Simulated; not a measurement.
# PtSe2 (1T monolayer): G0W0 under other settings

Aim: change settings of a G0W0 run on PtSe2 (1T monolayer) and see what moves.

Method: G0W0 on PBE, plane waves, PAW.

This is a report of a sequence of runs, with most program output left out.

In doubt: GW ran without a cut-off Coulomb interaction for the vacuum (step 5), so the values of those runs are not to be relied on.

**1. Starting point**

The cell holds 3 atoms: 1 Pt and 2 Se. Cell: a = 3.750 Å, b = 3.750 Å, c = 28.400 Å, α = 90.0°, β = 90.0°, γ = 120.0°. Vacuum lies along c.

The structure was relaxed with PBE. The runs that relaxed it are not among those shown. Spin-orbit coupling is left out unless a step names it. The default PAW set here is soft_2. Its files were made with PBE. The Coulomb interaction is cut off across the vacuum.

**2. The base run: 6×6×1 mesh, 421 empty bands, screening to 66 eV**

Now the one-shot GW correction: screening in the RPA, then the self-energy of the levels asked for.

Input file input.yaml:

```yaml
crystal:
  lattice:
    - [3.7504907858, 0.0, 0.0]
    - [-1.8752453929, 3.2480202972, 0.0]
    - [0.0, 0.0, 28.4]
  atoms:
    - { symbol: Pt, position: [0.0, 0.0, 0.5] }
    - { symbol: Se, position: [0.3333333333, 0.6666666667, 0.5459659458] }
    - { symbol: Se, position: [0.6666666667, 0.3333333333, 0.4540340542] }
  periodic: [true, true, false]
kpoints:
  mp_grid: { grid: [6, 6, 1] }
hamiltonian:
  xc: pbe
scf:
  occupations: { method: fixed }
gw:
  n_empty_bands: 421
  ecut_chi: 66.0
  qp_bands: [v2, c2]
  qp_kpoints: band_edges
  screening: { model: contour_deformation }
```

Command:

```bash
$ dft run input.yaml --threads 3 --pin off --max-ram 92160MiB --backend cuda --events-out ev --progress --plain --runs-dir out --devices 1 --max-vram 13GiB
```

Run time: 23 s. Hardware: 1 × NVIDIA H100 80GB HBM3 (shared by 6 runs) with 3 threads of AMD EPYC 7R13 (Zen 3), shared host; peak memory 1.7 GiB.

This step gave:

| Item | Value |
| --- | --- |
| bands summed | 446 |
| plane waves in the screening matrix | 451 |
| q-points in the mesh | 36 |
| G0W0 gap on the mesh | 2.488 eV |
| k of the valence top | 0, 0, 0 |
| k of the conduction bottom | 0, 0.1667, 0 |
| starting gap on the mesh | 1.672 eV |
| Z at the valence top | 0.7102 |
| Z at the conduction bottom | 0.7182 |
| least direct G0W0 gap on the computed points | 2.564 eV |

The gap on the mesh goes from 1.67 eV to 2.49 eV, a correction of +0.82 eV. Between the two edge states, bare exchange in place of the xc potential would open the gap by 4.58 eV, and correlation takes back 3.76 eV.

**3. Variant: frequency model**

Changes to input.yaml since step 2:

```diff
@@ -21,2 +21,2 @@
   qp_kpoints: band_edges
-  screening: { model: contour_deformation }
+  screening: { model: godby_needs }
```

Wall time 26 s (1 × NVIDIA H100 80GB HBM3 (shared by 6 runs) with 3 threads); peak memory 2.2 GiB.

The G0W0 gap on the mesh is 2.612 eV.

Against the base:

```
        setting                 base       variant
frequency model  contour deformation  plasmon pole
```

```
                                    quantity  variant   base
                    starting gap on the mesh    1.672  1.672
                        G0W0 gap on the mesh    2.612  2.488
least direct G0W0 gap on the computed points    2.677  2.564
                        Z at the valence top    0.780  0.710
                  Z at the conduction bottom    0.790  0.718
```

**4. Variant: taller cell**

The cell differs from the one that the last finished run ended in (c 28.400 → 40.400 Å).

Input file input.yaml:

```yaml
crystal:
  lattice:
    - [3.7504907858, 0.0, 0.0]
    - [-1.8752453929, 3.2480202972, 0.0]
    - [0.0, 0.0, 40.4]
  atoms:
    - { symbol: Pt, position: [0.0, 0.0, 0.5] }
    - { symbol: Se, position: [0.3333333333, 0.6666666667, 0.5323126946] }
    - { symbol: Se, position: [0.6666666667, 0.3333333333, 0.4676873054] }
  periodic: [true, true, false]
kpoints:
  mp_grid: { grid: [6, 6, 1] }
hamiltonian:
  xc: pbe
scf:
  occupations: { method: fixed }
gw:
  n_empty_bands: 599
  ecut_chi: 66.0
  qp_bands: [v2, c2]
  qp_kpoints: band_edges
  screening: { model: contour_deformation }
```

It took 40 s on 1 × NVIDIA H100 80GB HBM3 (shared by 6 runs) with 3 threads; peak memory 2.5 GiB.

The G0W0 gap on the mesh is 2.489 eV.

Against the base:

```
        setting  base  variant
    empty bands   421      599
cell height (Å)  28.4     40.4
```

```
                                    quantity  variant   base
                    starting gap on the mesh    1.672  1.672
                        G0W0 gap on the mesh    2.489  2.488
least direct G0W0 gap on the computed points    2.564  2.564
                        Z at the valence top    0.710  0.710
                  Z at the conduction bottom    0.718  0.718
```

**5. Variant: repeated sheets, Coulomb interaction not cut**

The cell differs from the one that the last finished run ended in (c 40.400 → 14.600 Å).

Input file input.yaml:

```yaml
crystal:
  lattice:
    - [3.7504907858, 0.0, 0.0]
    - [-1.8752453929, 3.2480202972, 0.0]
    - [0.0, 0.0, 14.6]
  atoms:
    - { symbol: Pt, position: [0.0, 0.0, 0.5] }
    - { symbol: Se, position: [0.3333333333, 0.6666666667, 0.5894132097] }
    - { symbol: Se, position: [0.6666666667, 0.3333333333, 0.4105867903] }
  periodic: [true, true, true]
kpoints:
  mp_grid: { grid: [6, 6, 1] }
hamiltonian:
  xc: pbe
scf:
  occupations: { method: fixed }
gw:
  n_empty_bands: 216
  ecut_chi: 66.0
  qp_bands: [v2, c2]
  qp_kpoints: band_edges
  screening: { model: contour_deformation }
```

It took 7.1 s on 1 × NVIDIA H100 80GB HBM3 (shared by 6 runs) with 3 threads; peak memory 1.2 GiB; 9.5 s of CPU time.

Against the base:

```
        setting               base  variant
    empty bands                421      216
cell height (Å)               28.4     14.6
Coulomb cut-off  across the vacuum     none
```

```
                                    quantity  variant   base
                    starting gap on the mesh    1.672  1.672
                        G0W0 gap on the mesh    2.397  2.488
least direct G0W0 gap on the computed points    2.469  2.564
                        Z at the valence top    0.715  0.710
                  Z at the conduction bottom    0.723  0.718
```

**6. Summary of results**

```yaml
base: 2.49 eV, 23 s
frequency_model: 2.61 eV, 26 s
taller_cell: 2.49 eV, 40 s
repeated_sheets_coulomb_interaction_not_cut: 2.40 eV, 7.1 s
```

In words: Frequency model: the gap moves by +0.12 eV. Taller cell: the gap moves by +0.001 eV. The variant differs from the base in empty bands and cell height together, so the change can't be laid to one of them. Repeated sheets, Coulomb interaction not cut: the gap moves by −0.09 eV and the time by a factor of 0.31; such settings are too crude to quote. The variant differs from the base in empty bands, cell height and Coulomb cut-off together, so the change can't be laid to one of them. All runs here use a coarse mesh and modest cutoffs; they test settings and are not final values. The mesh in the plane is coarse for a sheet; gap and any exciton binding can still move on denser ones. The runs have no spin polarisation. For a closed low-spin shell that is the natural state; where a d or f shell is open it is a constraint, and the gap is then not the crystal's own. With d states at the gap, one-shot GW leans hard on its start. The many-body steps are scalar-relativistic: spin-orbit coupling is not in them.

[Paths, hosts, dates, memory and timing lines, banners, echoed tables and standing remarks are left out of the program output.]

[Logs are printed without paths, hosts, clocks, repeated set-up lines and the standing remarks that a program may print on its own settings, such as how far it seeks lower states.]

[Runs of the session that timed out or met a known fault of the program may be left out.]

[Cells called generated may have been cut or substituted from an entry of the Crystallography Open Database or the Materials Project.]

[Hosts, paths, dates, database ids (printed as entryN), source tags and the programs' standing remarks are cut or masked in the printed files.]
